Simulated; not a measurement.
# Si on Au(111): change of the work function, part 4 of 4

How does Si on the fcc site change the work function of Au(111) as the layer fills?

Plane-wave DFT, PBE, built-in PAW.

So far, work function, upper face (eV): step 2 (the clean slab) 5.16; step 3 (37 atoms, coverage 0.111 ML, cell 3x3) 4.98; step 4 (17 atoms, coverage 0.25 ML, cell 2x2) 4.89; step 5 (18 atoms, coverage 0.5 ML, cell 2x2) 4.87.

## (6) The covered slab, k-mesh 12×12×1, coverage 1 ML

System of this step: Si/Au(111). The cell holds 5 atoms: 4 Au and 1 Si. Its edges and angles: a = 2.885 Å, b = 2.885 Å, c = 27.215 Å, α = 90.0°, β = 90.0°, γ = 60.0°. Vacuum lies along c.

Another coverage, to see how the dipoles act on each other as their distance changes.

The input, input.yaml:

```yaml
crystal:
  lattice:
    - [2.8849956672, 0.0, 0.0]
    - [1.4424978336, 2.4984795376, 0.0]
    - [0.0, 0.0, 27.215119582]
  atoms:
    - { symbol: Au, position: [0.0, 0.0, 0.3306985285] }
    - { symbol: Au, position: [0.3333333333, 0.3333333333, 0.4172529562] }
    - { symbol: Au, position: [0.6666666667, 0.6666666667, 0.5067989748] }
    - { symbol: Au, position: [0.0, 0.0, 0.5986411128] }
    - { symbol: Si, position: [0.3333333333, 0.3333333333, 0.6693014715] }
kpoints:
  mp_grid: { grid: [12, 12, 1] }
hamiltonian:
  xc: pbe
scf:
  occupations: { method: fermi_dirac, width: 0.1 }
  convergence: { dr2_threshold: 1.0e-08 }
efield:
  axis: 3
  dipole_correction: true
  ramp_position: 0.97
  ramp_width: 0.06
relax:
  f_tol: 0.02
  max_steps: 60
  constraints: [{ sites: [0, 1] }]
output:
  write_potential: true
  write_density: true
  volumetric_format: npy
```

On the command line:

```bash
$ dft run input.yaml --threads 4 --pin off --max-ram 16384MiB --backend cpu --events-out ev --progress --plain --runs-dir out
```

Numbers of over 12 decimals in the logs are rounded to 6 here.

Output:

```text
[...]
Crystal: 5 atoms, lattice volume = 196.169 Å³
Basis set: ecut = 420 eV, 3835 PW (Γ), exchange–correlation on 40×40×384 points (8 copies of the dense FFT grid, shifted against one another)
Bands: 48, of which v1, the nominal top of the filled ones, is band 40 counted from 1 (39 counted from 0)
Symmetry: 6 space group operations
[...]
--- Relaxed structure (4 steps of the walk, 4 accepted, 0 SCFs on fresh bases) ---
  F+E_penalty+E_count = -53232.02388443 eV   max|allowed force component| = 1.272e-2 eV/Å
  atoms:
[...]
- { symbol: Au, position: [0.333333, 0.333333, 0.417253] }
    - { symbol: Au, position: [0.666667, 0.666667, 0.507899] }
[...]
- { symbol: Si, position: [0.333333, 0.333333, 0.678110] }
[key lines of the parts left out:]
SCF converged after 8 iterations
Free energy (F): -53232.023884 eV
Fermi energy:    5.122101 eV
Dipole field:    D = 0.019170 V/Å  (p = 0.020782 e·Å, saw-weighted, corrected)
Work function:   Φ+ = 4.6606 eV   Φ− = 5.1824 eV
```

Elapsed: 16 s, on 4 threads of Arm Neoverse V1, shared host; peak memory 0.55 GiB; 63 s of CPU time.

The steps of the relaxation:

```csv
step,energy less that of the first step (eV),largest force component (eV/Å)
1,0.0000,1.1549
2,-0.0950,0.3757
3,-0.1107,0.0809
4,-0.1115,0.0127
```

Forces are held to the 6 operations that the run works with; a distortion that breaks them can't arise in this run.

The atoms that moved most (Å):

```csv
atom,dx,dy,dz,length
Si5,0.000,0.000,0.240,0.240
Au3,0.000,0.000,0.030,0.030
Au4,0.000,0.000,0.026,0.026
```

Final coordinates:

```
Au Si
1.0
     2.88500    0.00000    0.00000
     1.44250    2.49848    0.00000
     0.00000    0.00000   27.21512
Au Si
4 1
Direct
  0.00000 0.00000 0.33070
  0.33333 0.33333 0.41725
  0.66667 0.66667 0.50790
  0.00000 0.00000 0.59958
  0.33333 0.33333 0.67811
```

Running mean over 2.356 Å of the planar mean; the ramp of the sawtooth is left out. The electron's electrostatic potential energy less the Fermi level by z:

z (Å), electron's electrostatic potential energy less the Fermi level (eV) and a bar from the least value:
```
      3.5       5.18 ##############################
      4.0       5.18 ##############################
      4.5       5.18 ##############################
      5.0       5.18 ##############################
      5.5       5.17 ##############################
      6.0       5.12 ##############################
      6.5       4.93 ##############################
      7.0       4.10 ############################
      7.5       1.15 ######################
      8.0      -3.38 #############
      8.5      -7.02 ######
      9.0      -8.23 ###
      9.5      -8.51 ###
     10.0      -8.62 ###
     10.5      -8.68 ##
     11.0      -8.72 ##
     11.5      -8.62 ###
     12.0      -8.11 ####
     12.5      -7.69 ####
     13.0      -7.83 ####
     13.5      -8.35 ###
     14.0      -8.42 ###
     14.5      -7.89 ####
     15.0      -7.54 #####
     15.5      -7.89 ####
     16.0      -8.74 ##
     16.5      -9.34 #
     17.0      -9.91 
     17.5      -9.69 
     18.0      -8.20 ###
     18.5      -6.83 ######
     19.0      -5.49 #########
     19.5      -2.22 ###############
     20.0       1.73 #######################
     20.5       3.85 ###########################
     21.0       4.46 #############################
     21.5       4.61 #############################
     22.0       4.65 #############################
     22.5       4.66 #############################
     23.0       4.66 #############################
     23.5       4.66 #############################
     24.0       4.66 #############################
```

The relaxation took 4 steps and lowered the energy by 0.11 eV; the largest force on the free atoms ends at 0.013 eV/Å.

The covered face has 4.66 eV, -0.50 eV against the clean one; the bare back face has moved by +0.09 eV, a measure of how thin the slab is.

## (7) Work function against coverage

This step: plane-wave DFT, PBE, built-in PAW; work function against coverage.

The runs are now put side by side.

This step gave:

```yaml
work_function_of_the_clean_face: 5.161 eV
largest_change_of_the_work_function: -0.5005 eV
```

The work function of the covered face by coverage:

```csv
coverage (adsorbates/nm²),work function of the covered face (eV)
0.00,5.16
1.54,4.98
3.47,4.89
6.94,4.87
13.87,4.66
```

The dipole per adsorbate comes from the change of the cell's dipole. Coverage, by row:

```csv
coverage (1/nm²),coverage (ML),work function (eV),change (eV),"dipole per adsorbate, positive end outwards (debye)",mean height of the added atoms over the highest substrate atom (Å)
1.541,0.1111,4.975,-0.1857,0.417,1.659
3.468,0.25,4.895,-0.2665,0.314,1.716
6.937,0.5,4.869,-0.2918,0.143,0.6438
13.87,1,4.661,-0.5005,0.114,2.137
```

## (8) Summary of results

```json
{
 "work function of the clean face": "5.16 eV",
 "work function at 0.11 ML": "4.98 eV",
 "work function at 0.25 ML": "4.89 eV",
 "work function at 0.5 ML": "4.87 eV",
 "work function at 1 ML": "4.66 eV",
 "dipole per adsorbate at 0.11 ML, positive end outwards": "0.42 D"
}
```

What this shows: Si lowers the work function of Au(111) at the lowest coverage, by 0.19 eV: the adsorbate layer has its positive end outwards. The dipole per adsorbate falls from 0.42 to 0.11 D as the layer fills. Neighbouring dipoles depolarise each other, and heights and bonding change with coverage too. The slab has 4 layers, at the tabulated experimental lattice constant, one starting site was run, and quantum-size effects of a slab this thin can reach one or two tenths of an eV.

[Logs are printed without paths, hosts, clocks, repeated set-up lines and the standing remarks that a program may print on its own settings, such as how far it seeks lower states.]

[Hosts, paths, dates, database ids (printed as entryN), source tags and the programs' standing remarks are cut or masked in the printed files.]

[Maps of the electrostatic potential energy from the program leave out the sawtooth potential of an applied field or a dipole correction, so their vacuum need not be flat; planar profiles and work functions include it.]
